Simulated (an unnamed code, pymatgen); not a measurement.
**ScV: how the pattern answers strain component xy (engineering shear)**

Space group Pm-3m (no. 221), a = 3.3950 Å.

```
site  atom    x    y    z
  1a     V    0    0    0
  1b    Sc  1/2  1/2  1/2
```

A made-up structure: cell and coordinates come from a PBE relaxation of a made-up starting structure.

Calculated pattern (pymatgen): kinematic powder X-ray diffraction, neutral independent atoms without anomalous dispersion, Lorentz-polarisation factor of an unpolarised beam without monochromator, isotropic B of 0.68 Å² (V) and 0.56 Å² (Sc).

Radiation: Co Kα1 X-rays, λ = 1.78896 Å; lines of intensity 1 or more. The frame has x along a, y in the ab plane and z along c*. The series: strain component xy (engineering shear), fractional coordinates held.

Lines within 0.002° are merged and each list is scaled to its strongest, cut at its first lines and, in the strained lists, at 1. Unstrained pattern:

```csv
2θ (°),d (Å),I,hkl
43.752,2.4006,100.0,110
63.598,1.6975,14.5,200
80.386,1.3860,27.3,211
96.353,1.2003,8.9,220
112.850,1.0736,15.4,310
131.758,0.9801,5.9,222
```

Strain -0.003: cell a = 3.3950 Å, b = 3.3950 Å, c = 3.3950 Å, α = 90.00°, β = 90.00°, γ = 90.17°; space group Cmmm.

```
 2θ (°)      I       hkl
 43.684   25.1    1 -1 0
 43.753  100.0       101
 43.822   24.9       110
 63.598   21.8  002, 200
 80.290   13.7    2 -1 1
 80.338    6.8    1 -1 2
 80.435    6.8       112
 80.484   13.6       211
 96.162    2.2    2 -2 0
 96.354    8.9       202
 96.546    2.2       220
112.696    3.9    3 -1 0
112.851   15.5  103, 301
113.007    3.9       310
131.504    4.4    2 -2 2
132.016    4.4       222
```

Strain -0.015: cell a = 3.3951 Å, b = 3.3951 Å, c = 3.3950 Å, α = 90.00°, β = 90.00°, γ = 90.86°; space group Cmmm.

```
 2θ (°)      I     hkl
 43.410   25.6  1 -1 0
 43.754  100.0     101
 44.100   24.4     110
 63.598    7.2     002
 63.604   14.5     200
 79.909   13.9  2 -1 1
 80.147    6.9  1 -1 2
 80.631    6.8     112
 80.877   13.4     211
 95.405    2.3  2 -2 0
 96.359    8.9     202
 97.326    2.2     220
112.090    3.9  3 -1 0
112.852    7.7     103
112.864    7.7     301
113.645    3.9     310
130.506    4.3  2 -2 2
133.066    4.5     222
```

At strain -0.015, 110 at 43.752° splits into 43.410° (1 -1 0), 43.754° (101) and 44.100° (110); 211 at 80.386° splits into 79.909° (2 -1 1), 80.147° (1 -1 2), 80.631° (112) and 80.877° (211); 310 at 112.850° splits into 112.090° (3 -1 0), 112.852° (103), 112.864° (301) and 113.645° (310); 200 at 63.598° hardly moves. The symmetry falls from Pm-3m to Cmmm. A line shifts by Δ(2θ) = −2 tan θ Δd/d, more at high angle for equal Δd/d.

Q: Which strain, of the same component and sign, gives the pattern below?

```
 2θ (°)      I
 43.569   25.3
 43.753  100.0
 43.937   24.7
 63.598    7.2
 63.600   14.5
 80.130   13.8
 80.258    6.9
 80.516    6.8
 80.647   13.5
 95.845    2.2
 96.355    8.9
 96.869    2.2
112.441    3.9
112.851    7.7
112.854    7.7
113.270    3.9
131.084    4.4
132.449    4.5
```

The line 222 stands at 132.016° for -0.003 and 133.066° for -0.015. Here it is at 132.449°, which interpolates to -0.0079. Strain -0.008; cell a = 3.3950 Å, b = 3.3950 Å, c = 3.3950 Å, α = 90.00°, β = 90.00°, γ = 90.46°.

Measured cost of this study's runs, whether or not they are used above (ScV), all on 4 threads of Arm Neoverse V1, shared host:

| program | run | level | atoms | k-mesh | cutoff | runs | wall time |
| --- | --- | --- | --- | --- | --- | --- | --- |
| pymatgen | X-ray powder pattern | – | – | – | – | 4 | 1.6 to 1.7 s each |
| unnamed code | cell relaxation | PBE, spin-polarised | 2 | 8×8×8 | 420 eV | 1 | 7.1 s |

[Logs are printed without paths, hosts, clocks, repeated set-up lines and the standing remarks that a program may print on its own settings, such as how far it seeks lower states.]

[A formula made up here can match a known compound.]
